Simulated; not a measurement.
# Scatterers in a linear Au chain, part 4 of 5

Aim: how strongly do single defects scatter electrons in this chain?

DFT PBE, plane waves, PAW; relaxation of a chain's period (the session's first sound run).

So far, conductance of the junction (G₀): step 5 (transmission, 14 atoms, spin none, defect Cl placed at the …) 0.735.

### 7. Relaxing the junction, 13 atoms, spin collinear, defect one Au replaced by Rh

This step: DFT PBE, plane waves, PAW; relaxation of a junction in a chain, ends held.

System of this step: linear Au chain, one Au replaced by Rh. The cell holds 13 atoms: 12 Au and 1 Rh. Its edges and angles: a = 7.500 Å, b = 7.500 Å, c = 33.666 Å, α = 90.0°, β = 90.0°, γ = 90.0°. Regions: held atoms, 8 atoms (8 Au); free atoms, 5 atoms (4 Au and 1 Rh). Vacuum lies along a and b. The structure's axis is c.

5 atoms at the defect are free to relax, while 8 stay where the perfect chain has them, so that the ends still repeat as a lead.

The input, input.yaml:

```yaml
crystal:
  lattice:
    - [7.5, 0.0, 0.0]
    - [0.0, 7.5, 0.0]
    - [0.0, 0.0, 33.6656967037]
  atoms:
    - { symbol: Au, position: [0.5, 0.5, 0.0] }
    - { symbol: Au, position: [0.5, 0.5, 0.076676307] }
    - { symbol: Au, position: [0.5, 0.5, 0.153352613] }
    - { symbol: Au, position: [0.5, 0.5, 0.23002892] }
    - { symbol: Au, position: [0.5, 0.5, 0.306705227] }
    - { symbol: Au, position: [0.5, 0.5, 0.383381533] }
    - { symbol: Rh, position: [0.5, 0.5, 0.461661847], spin: 1.0 }
    - { symbol: Au, position: [0.5, 0.5, 0.53994216] }
    - { symbol: Au, position: [0.5, 0.5, 0.616618467] }
    - { symbol: Au, position: [0.5, 0.5, 0.693294773] }
    - { symbol: Au, position: [0.5, 0.5, 0.76997108] }
    - { symbol: Au, position: [0.5, 0.5, 0.846647387] }
    - { symbol: Au, position: [0.5, 0.5, 0.923323693] }
magnetization:
  spin_polarized: true
kpoints:
  mp_grid: { grid: [1, 1, 2] }
scf:
  occupations: { method: fermi_dirac, width: 0.05 }
hamiltonian:
  xc: pbe
relax:
  constraints: [{ sites: [0, 1, 2, 3, 9, 10, 11, 12] }]
  f_tol: 0.03
  max_steps: 40
```

Run with:

```console
$ dft run input.yaml --threads 4 --pin off --max-ram 8192MiB --backend cpu --events-out ev --progress --plain --runs-dir out
```

Numbers of over 12 decimals in the logs are rounded to 6 here.

The program printed:

```text
[...]
Crystal: 13 atoms, lattice volume = 1893.695 Å³
Basis set: ecut = 420 eV, 37065 PW (Γ), exchange–correlation on 108×108×480 points (8 copies of the dense FFT grid, shifted against one another)
Bands: 148, of which v1, the nominal top of the filled ones, is band 123 counted from 1 (122 counted from 0)
Symmetry: 16 space group operations
[...]
k-points: 2
[...]
Starting moments: Σ|m| = 1 μB on 1 of 13 sites
[...]
SCF iter   1: F=—  HF=-164174.736234 eV  |F-HF|=—  |Δ(HF+E_count)|=         —  Δρ=1.08e-2 (↑9.01e-3 ↓1.08e-2)  dr2=1.06e1  dr2_m=7.76e-2  M=1.651 μB ∫|m|=1.826 μB  β_m=0.30  ethr=3.10e-3  ⟨swp⟩=7.2  Hψ=2381  notcnv=0
[...]
SCF iter  24: F=-164173.503671 eV  HF=-164173.503673 eV  |F-HF|=1.24e-6  |Δ(HF+E_count)|=   2.27e-7  Δρ=5.60e-6 (↑1.77e-6 ↓5.60e-6)  dr2=1.51e-6  dr2_m=1.26e-7  M=3.126 μB ∫|m|=3.274 μB  ethr=8.60e-10  ⟨swp⟩=3.0  Hψ=1526  notcnv=0
at 1 of the mixer's solves, the last at iteration 14, it left a direction of its history that read negative out of its fit and stepped the other way along it
SCF 1 converged in 24 iterations: F = -164173.503671 eV  dr2 = 1.51e-6
[...]
relax step   1: F+E_penalty+E_count = -164173.50367127 eV  Δ(F+E_penalty+E_count) = +0.000e0 eV  max|allowed force component| = 7.813e-1 eV/Å  Δτ_max = 0.0000 Å  (24 SCF iters, dr2 threshold 2.25e-5 eV, accepted)
[...]
Starting moments: Σ|m| = 1 μB on 1 of 13 sites; this step starts from the density that it was given
[...]
SCF iter  15: F=-164173.589007 eV  HF=-164173.589021 eV  |F-HF|=1.34e-5  |Δ(HF+E_count)|=   4.17e-7  Δρ=1.03e-5 (↑1.70e-6 ↓1.03e-5)  dr2=1.39e-5  dr2_m=4.27e-7  M=2.969 μB ∫|m|=3.151 μB  ethr=2.76e-9  ⟨swp⟩=1.0  Hψ=1200  notcnv=0
SCF 2 converged in 15 iterations: F = -164173.589007 eV  dr2 = 1.39e-5
relax step   2: F+E_penalty+E_count = -164173.58900738 eV  Δ(F+E_penalty+E_count) = -8.534e-2 eV  max|allowed force component| = 3.046e-1 eV/Å  Δτ_max = 0.1426 Å  (15 SCF iters, dr2 threshold 3.82e-5 eV, accepted)
SCF iter   1: F=—  HF=-164173.602638 eV  |F-HF|=—  |Δ(HF+E_count)|=         —  Δρ=7.44e-4 (↑2.99e-4 ↓7.44e-4)  dr2=1.88e-2  dr2_m=1.84e-3  M=2.938 μB ∫|m|=3.121 μB  β_m=0.65  ethr=9.10e-5  ⟨swp⟩=5.2  Hψ=1163  notcnv=0  defer=64
[...]
SCF iter  10: F=-164173.599382 eV  HF=-164173.599385 eV  |F-HF|=2.66e-6  |Δ(HF+E_count)|=   1.19e-8  Δρ=4.90e-6 (↑1.51e-6 ↓4.90e-6)  dr2=2.96e-6  dr2_m=8.99e-8  M=2.992 μB ∫|m|=3.166 μB  ethr=8.53e-10  ⟨swp⟩=1.0  Hψ=1648  notcnv=0
SCF 3 converged in 10 iterations: F = -164173.599382 eV  dr2 = 2.96e-6
relax step   3: F+E_penalty+E_count = -164173.59938225 eV  Δ(F+E_penalty+E_count) = -1.037e-2 eV  max|allowed force component| = 6.324e-3 eV/Å  Δτ_max = 0.0341 Å  (10 SCF iters, dr2 threshold 5.80e-6 eV, accepted)
[...]
SCF iter   8: F=-164173.599385 eV  HF=-164173.599385 eV  |F-HF|=5.39e-8  |Δ(HF+E_count)|=   1.14e-9  Δρ=7.64e-7 (↑1.07e-7 ↓7.64e-7)  dr2=5.71e-8  dr2_m=2.31e-9  M=2.994 μB ∫|m|=3.167 μB  ethr=2.56e-11  ⟨swp⟩=2.0  Hψ=1301  notcnv=0
SCF 4 converged in 8 iterations: F = -164173.599385 eV  dr2 = 5.71e-8
relax step   4: F+E_penalty+E_count = -164173.59938497 eV  Δ(F+E_penalty+E_count) = -2.722e-6 eV  max|allowed force component| = 6.249e-3 eV/Å  Δτ_max = 0.0000 Å  (8 SCF iters, accepted)
SCF converged after 8 iterations
Magnetization: 2.9936 μB (123.9968 up, 121.0032 down)
Absolute magnetization: 3.1686 μB (∫|ρ↑−ρ↓|, with the PAW one-centre terms)
[...]
Per-site moments (μB) at R_I (Å): [(0.010120, 1.064812), (0.00930049, 1.064812), (0.020719, 1.064812), (0.053237, 1.064812), (0.085604, 1.085048), (0.247369, 1.042322), (1.669339, 1.042322), (0.247369, 1.042322), (0.085604, 1.085048), (0.053237, 1.064812), (0.020719, 1.064812), (0.00930049, 1.064812), (0.010120, 1.064812)]
Free energy (F): -164173.599385 eV
[...]
Internal energy: -164173.420533 eV  (E = F + TS)
E sigma→0 (E₀):  -164173.509959 eV
Entropy (-TS):   -0.178852 eV (-13.758 meV/atom)
Fermi energy:    -3.329807 eV
[...]
--- Forces (eV/Å), atoms counted from 1 ---
  atom   1  Au     0.00000000    -0.00000000    -0.05727937
  atom   2  Au    -0.00000000     0.00000000     0.02404642
  atom   3  Au     0.00000000     0.00000000    -0.05778820
  atom   4  Au    -0.00000000     0.00000000     0.47209388
  atom   5  Au     0.00000000    -0.00000000     0.00174089
  atom   6  Au     0.00000000     0.00000000     0.00624917
  atom   7  Rh    -0.00000000    -0.00000000     0.00000000
  atom   8  Au     0.00000000     0.00000000    -0.00624917
  atom   9  Au     0.00000000    -0.00000000    -0.00174089
  atom  10  Au     0.00000000    -0.00000000    -0.47209388
  atom  11  Au     0.00000000     0.00000000     0.05778820
  atom  12  Au    -0.00000000     0.00000000    -0.02404642
  atom  13  Au     0.00000000     0.00000000     0.05727937
  max |Σ_I F_I| component: 2.08e-17 eV/Å
--- Relaxed structure (4 steps of the walk, 4 accepted, 0 SCFs on fresh bases) ---
  F+E_penalty+E_count = -164173.59938497 eV   max|allowed force component| = 6.249e-3 eV/Å
  atoms:
    - { symbol: Au, position: [0.5, 0.5, 1.9230771462443494e-10] }
    - { symbol: Au, position: [0.5, 0.5, 0.076676] }
    - { symbol: Au, position: [0.5, 0.5, 0.153353] }
    - { symbol: Au, position: [0.5, 0.5, 0.230029] }
    - { symbol: Au, position: [0.5, 0.5, 0.308471] }
    - { symbol: Au, position: [0.5, 0.5, 0.386605] }
    - { symbol: Rh, position: [0.5, 0.5, 0.461662] }
    - { symbol: Au, position: [0.5, 0.5, 0.536719] }
    - { symbol: Au, position: [0.5, 0.5, 0.614852] }
    - { symbol: Au, position: [0.5, 0.5, 0.693295] }
    - { symbol: Au, position: [0.5, 0.5, 0.769971] }
    - { symbol: Au, position: [0.5, 0.5, 0.846647] }
    - { symbol: Au, position: [0.5, 0.5, 0.923324] }
```

Run time: 1.9 min. Hardware: 4 threads of Arm Neoverse V2, shared host; peak memory 4.1 GiB; 7.4 min of CPU time.

Step by step:

```
step  energy less that of the first step (eV)  largest force component (eV/Å)
   1                                   0.0000                          0.7813
   2                                  -0.0853                          0.3046
   3                                  -0.0957                          0.0063
   4                                  -0.0957                          0.0062
```

The run keeps the 16 symmetry operations that it works with, so distortions that break them were not tested.

The atoms that moved most (Å):

| atom | dx | dy | dz | length |
| --- | --- | --- | --- | --- |
| Au6 | 0.000 | 0.000 | 0.109 | 0.109 |
| Au8 | 0.000 | 0.000 | -0.109 | 0.109 |
| Au9 | 0.000 | 0.000 | -0.059 | 0.059 |
| Au5 | 0.000 | 0.000 | 0.059 | 0.059 |

Numbers from this step:

| Quantity | Value |
| --- | --- |
| energy at zero smearing | -164173.5100 eV |
| total moment | 2.994 μB |
| absolute moment | 3.169 μB |

Site moment by atom:

| atom | site moment (μB) |
| --- | --- |
| Au1 | 0.01 |
| Au2 | 0.01 |
| Au3 | 0.02 |
| Au4 | 0.05 |
| Au5 | 0.09 |
| Au6 | 0.25 |
| Rh7 | 1.67 |
| Au8 | 0.25 |
| Au9 | 0.09 |
| Au10 | 0.05 |
| Au11 | 0.02 |
| Au12 | 0.01 |
| Au13 | 0.01 |

The largest force component on a free atom ends at 0.006 eV/Å, under the limit of 0.03. Rh ends nearest to Au at 2.53 Å and Au at 2.53 Å; its sphere holds +1.67 μB.

### 8. Transmission, 13 atoms, spin collinear, defect one Au replaced by Rh

This step: DFT PBE, plane waves, PAW; transmission of a junction in a chain.

The transmission is computed for this geometry, now with spin, unlike the transmission run before, since moments are present or seeded here.

The input, input.yaml:

```yaml
crystal:
  lattice:
    - [7.5, 0.0, 0.0]
    - [0.0, 7.5, 0.0]
    - [0.0, 0.0, 33.6656967037]
  atoms:
    - { symbol: Au, position: [0.5, 0.5, 2.0e-10] }
    - { symbol: Au, position: [0.5, 0.5, 0.0766763067] }
    - { symbol: Au, position: [0.5, 0.5, 0.1533526132] }
    - { symbol: Au, position: [0.5, 0.5, 0.2300289202], spin: 0.05 }
    - { symbol: Au, position: [0.5, 0.5, 0.308471466], spin: 0.09 }
    - { symbol: Au, position: [0.5, 0.5, 0.3866049915], spin: 0.25 }
    - { symbol: Rh, position: [0.5, 0.5, 0.4616618467], spin: 1.67 }
    - { symbol: Au, position: [0.5, 0.5, 0.5367187018], spin: 0.25 }
    - { symbol: Au, position: [0.5, 0.5, 0.6148522274], spin: 0.09 }
    - { symbol: Au, position: [0.5, 0.5, 0.6932947732], spin: 0.05 }
    - { symbol: Au, position: [0.5, 0.5, 0.7699710802] }
    - { symbol: Au, position: [0.5, 0.5, 0.8466473867] }
    - { symbol: Au, position: [0.5, 0.5, 0.9233236932] }
magnetization:
  spin_polarized: true
kpoints:
  mp_grid: { grid: [1, 1, 4] }
scf:
  occupations: { method: fermi_dirac, width: 0.05 }
hamiltonian:
  xc: pbe
output:
  transmission:
    e_range: [-2, 2]
    de: 0.035
    kmesh: [1, 1]
    reduced_basis: true
    leads: [[12, 0]]
  dos: { projected: true, e_range: [-4, 3] }
  write_potential: true
  write_density: true
  volumetric_format: npy
```

The program printed:

```text
[...]
Crystal: 13 atoms, lattice volume = 1893.695 Å³
Basis set: ecut = 420 eV, 37065 PW (Γ)
Bands: 149, of which v1, the nominal top of the filled ones, is band 123 counted from 1 (122 counted from 0)
Symmetry: 16 space group operations
[...]
k-points: 3 of 4
[...]
Starting moments: Σ|m| = 2.45 μB on 7 of 13 sites
[...]
SCF iter   1: F=—  HF=-164175.073227 eV  |F-HF|=—  |Δ(HF+E_count)|=         —  Δρ=1.25e-2 (↑7.74e-3 ↓1.25e-2)  dr2=1.07e1  dr2_m=3.15e-1  M=3.246 μB ∫|m|=3.445 μB  β_m=0.30  ethr=3.10e-3  ⟨swp⟩=7.0  Hψ=3634  notcnv=0
[...]
SCF iter  17: F=-164173.594226 eV  HF=-164173.594226 eV  |F-HF|=2.53e-9  |Δ(HF+E_count)|=   4.54e-9  Δρ=2.65e-7 (↑1.67e-7 ↓2.65e-7)  dr2=3.16e-9  dr2_m=3.91e-10  M=2.860 μB ∫|m|=3.094 μB  ethr=8.95e-12  ⟨swp⟩=11.8  Hψ=4033  notcnv=0
SCF 1 converged in 17 iterations: F = -164173.594226 eV  dr2 = 3.16e-9
[...]
transmission: 86 of 516 steps passed
transmission: 129 of 516 steps passed
[...]
transmission: 516 of 516 steps passed
Symmetry: 4 space group operations
[...]
SCF iter   8: F=-164173.626222 eV  HF=-164173.626222 eV  |F-HF|=6.46e-9  |Δ(HF+E_count)|=    0.00e0  Δρ=1.93e-7 (↑1.65e-7 ↓1.93e-7)  dr2=6.89e-9  dr2_m=1.28e-10  M=2.738 μB ∫|m|=2.989 μB  ethr=2.81e-12  ⟨swp⟩=1.0  Hψ=2722  notcnv=0
SCF 2 converged in 8 iterations: F = -164173.626222 eV  dr2 = 6.89e-9
[...]
SCF iter   2: F=-164173.626222 eV  HF=-164173.626222 eV  |F-HF|=3.46e-9  |Δ(HF+E_count)|=  3.49e-10  Δρ=1.36e-7 (↑9.98e-8 ↓1.36e-7)  dr2=3.62e-9  dr2_m=1.19e-10  M=2.738 μB ∫|m|=2.989 μB  ethr=2.80e-12  ⟨swp⟩=7.8  Hψ=2628  notcnv=0
SCF 3 converged in 2 iterations: F = -164173.626222 eV  dr2 = 3.62e-9
transmission: 86 of 516 steps passed
transmission: 129 of 516 steps passed
[...]
transmission: 516 of 516 steps passed
Symmetry: 2 space group operations
[...]
SCF iter   4: F=—  HF=-164173.626322 eV  |F-HF|=—  |Δ(HF+E_count)|=   3.32e-2  Δρ=9.71e-5 (↑5.98e-5 ↓9.71e-5)  dr2=3.91e-3  dr2_m=2.11e-5  M=2.727 μB ∫|m|=2.981 μB  ethr=4.08e-7  ⟨swp⟩=1.0  Hψ=2629  notcnv=0
an SCF along what the orbitals of the run's state read of its open shells (or to have them read: on a GPU, or by another smearing), with 14 of the crystal's symmetry operations given up, reached no lower state that the run goes on to. This is no proof of a minimum
[...]
SCF iter   4: F=—  HF=-164173.626344 eV  |F-HF|=—  |Δ(HF+E_count)|=   2.58e-3  Δρ=9.67e-5 (↑4.51e-5 ↓9.67e-5)  dr2=1.50e-3  dr2_m=4.37e-5  M=2.739 μB ∫|m|=2.990 μB  ethr=4.08e-7  ⟨swp⟩=1.0  Hψ=2553  notcnv=0
[...]
SCF converged after 2 iterations
Magnetization: 2.7375 μB (123.8688 up, 121.1312 down)
Absolute magnetization: 2.9902 μB (∫|ρ↑−ρ↓|, with the PAW one-centre terms)
[...]
Per-site moments (μB) at R_I (Å): [(-0.00140061, 1.064812), (-0.00267648, 1.064812), (0.00495661, 1.064812), (0.036466, 1.064812), (0.062556, 1.085048), (0.218094, 1.042322), (1.672049, 1.042322), (0.218094, 1.042322), (0.062556, 1.085048), (0.036466, 1.064812), (0.00495661, 1.064812), (-0.00267648, 1.064812), (-0.00140061, 1.064812)]
Free energy (F): -164173.626222 eV
[...]
Internal energy: -164173.479592 eV  (E = F + TS)
E sigma→0 (E₀):  -164173.552907 eV
Entropy (-TS):   -0.146630 eV (-11.279 meV/atom)
Fermi energy:    -3.322863 eV
[...]
--- Band table (eV; the first three rows and the last of 6) ---
  k-point 0 ↑: bands = [... 119 lower, -3.6506, -3.6179, -3.5216, -3.4108, -3.4108, -3.0300, -2.8396, -1.4309, ... 22 higher]
  k-point 1 ↑: bands = [... 119 lower, -3.6271, -3.5693, -3.5198, -3.4155, -3.4155, -3.1979, -2.6127, -1.8016, ... 22 higher]
  k-point 2 ↑: bands = [... 119 lower, -3.6072, -3.5191, -3.4755, -3.4207, -3.4206, -3.3360, -2.3376, -2.1314, ... 22 higher]
  k-point 2 ↓: bands = [... 119 lower, -3.4491, -3.4131, -3.4131, -3.0517, -3.0511, -2.9527, -2.3167, -1.9936, ... 22 higher]
--- Transmission ---
  basis      : 497 plane waves across, 43 finite elements along
  points     : 1, standing for a mesh of 1 x 1
[...]
filled         : 21.5 meV over the level at which it is neutral
    channels       : 1.000000e0 up, 1.000000e0 down
[...]
junction   : crystal 0 to crystal 0, -0.59 to 30.49 Å
    transmission   : 6.978166e-1 up, 9.187273e-1 down
    error estimate : 3.598437e-4 up, 3.379604e-4 down from the reduction of the transverse basis, at the most 9.933549e-3 at -1.895000 eV
    conductance    : 1.1097e14 S/m² at 300 K (1.1106e14 on every other energy)
[...]
resistance     : 3.9808e-3 Ω µm² beyond half of each lead's own
```

It took 14 min on 4 threads; peak memory 5.7 GiB.

Numbers from this step:

```
energy at zero smearing                                       : -164173.5529 eV
total moment                                                  : 2.738 μB
absolute moment                                               : 2.990 μB
transmission at the energy nearest the Fermi level, spin up   : 0.6978
transmission at the energy nearest the Fermi level, spin down : 0.9187
channels at the energy nearest the Fermi level, spin up       : 1
channels at the energy nearest the Fermi level, spin down     : 1
step of the lead's Hamiltonian                                : 29.9 meV
conductance of the junction                                   : 0.8056 G₀
```

Table of transmission by energy, zero at the Fermi level:

```csv
energy (eV),spin up,spin down
-2.00,2.79,1.20
-1.93,2.95,1.27
-1.90,1.08,1.31
-1.79,2.83,1.43
-1.69,2.84,1.46
-1.58,2.83,1.44
-1.48,2.85,1.33
-1.44,2.85,1.27
-1.37,2.55,1.16
-1.23,1.86,0.754
-1.12,1.38,0.488
-1.02,2.85,1.31
-0.92,3.19,1.06
-0.88,3.23,1.02
-0.81,3.17,0.971
-0.70,2.57,0.991
-0.60,1.57,1.12
-0.49,0.942,1.27
-0.39,0.752,1.37
-0.28,0.729,1.77
-0.18,0.712,1.09
-0.07,0.712,0.985
-0.01,0.698,0.919
0.07,0.705,0.836
0.17,0.720,0.594
0.28,0.738,0.242
0.38,0.758,0.0147
0.48,0.777,0.0389
0.59,0.794,0.172
0.69,0.810,0.307
0.80,0.823,0.416
0.91,0.834,0.501
1.01,0.844,0.566
1.11,0.852,0.616
1.22,0.859,0.656
1.36,0.867,0.696
1.47,0.873,0.720
1.57,0.878,0.740
1.68,0.883,0.757
1.78,0.888,0.772
1.89,0.893,0.785
1.99,0.898,0.797
```

The open channels of the lead by energy, zero at the Fermi level:

```csv
energy (eV),spin up,spin down
-2.000,3,3
-1.790,3,3
-1.615,3,3
-1.405,5,5
-1.195,5,5
-0.985,6,6
-0.810,4,4
-0.600,4,4
-0.390,4,4
-0.215,4,4
-0.005,1,1
0.205,1,1
0.415,1,1
0.590,1,1
0.800,1,1
1.010,1,1
1.185,1,1
1.395,1,1
1.605,1,1
1.815,1,1
```

Projected DOS an atom over height of the atomic layer and energy from the Fermi level. Layers: Au Au Au Au Au Au Rh Au Au Au Au Au Au (hydrogen named only where alone); broadened by a Gaussian of 0.15 eV, since few k-points sample the long cell.

Ten even steps from '0' (0.1 states/eV) to '9' (9.2 states/eV), each cell a mean:
```
0000000000000
0000000000000
0000000000000
0000001000000
0000004000000
1110004000111
3332104012333
2333204023332
3234312134323
7768522258677
7877934397787
6574944494756
2221372731222
1111282821111
1112121212111
1122110112211
2221130311222
2211130311122
0000011100000
0000011100000
0000000000000
0000000000000
```
Columns: height of the atomic layer (Å) from 6.5e-9 to 31.1; rows upwards: energy from the Fermi level (eV) from -3.98 to 1.47.

Site moment by atom:

| atom | site moment (μB) |
| --- | --- |
| Au1 | 0.00 |
| Au2 | 0.00 |
| Au3 | 0.00 |
| Au4 | 0.04 |
| Au5 | 0.06 |
| Au6 | 0.22 |
| Rh7 | 1.67 |
| Au8 | 0.22 |
| Au9 | 0.06 |
| Au10 | 0.04 |
| Au11 | 0.00 |
| Au12 | 0.00 |
| Au13 | 0.00 |

The conductance is 0.806 G₀, with 1 spin-up and 1 spin-down channels open in the lead. The lead's Hamiltonian steps by 29.9 meV, which the program calls too much for a lead.

(Part 4 of 5 ends here.)

[Logs are printed without paths, hosts, clocks, repeated set-up lines and the standing remarks that a program may print on its own settings, such as how far it seeks lower states.]

[Hosts, paths, dates, database ids (printed as entryN), source tags and the programs' standing remarks are cut or masked in the printed files.]
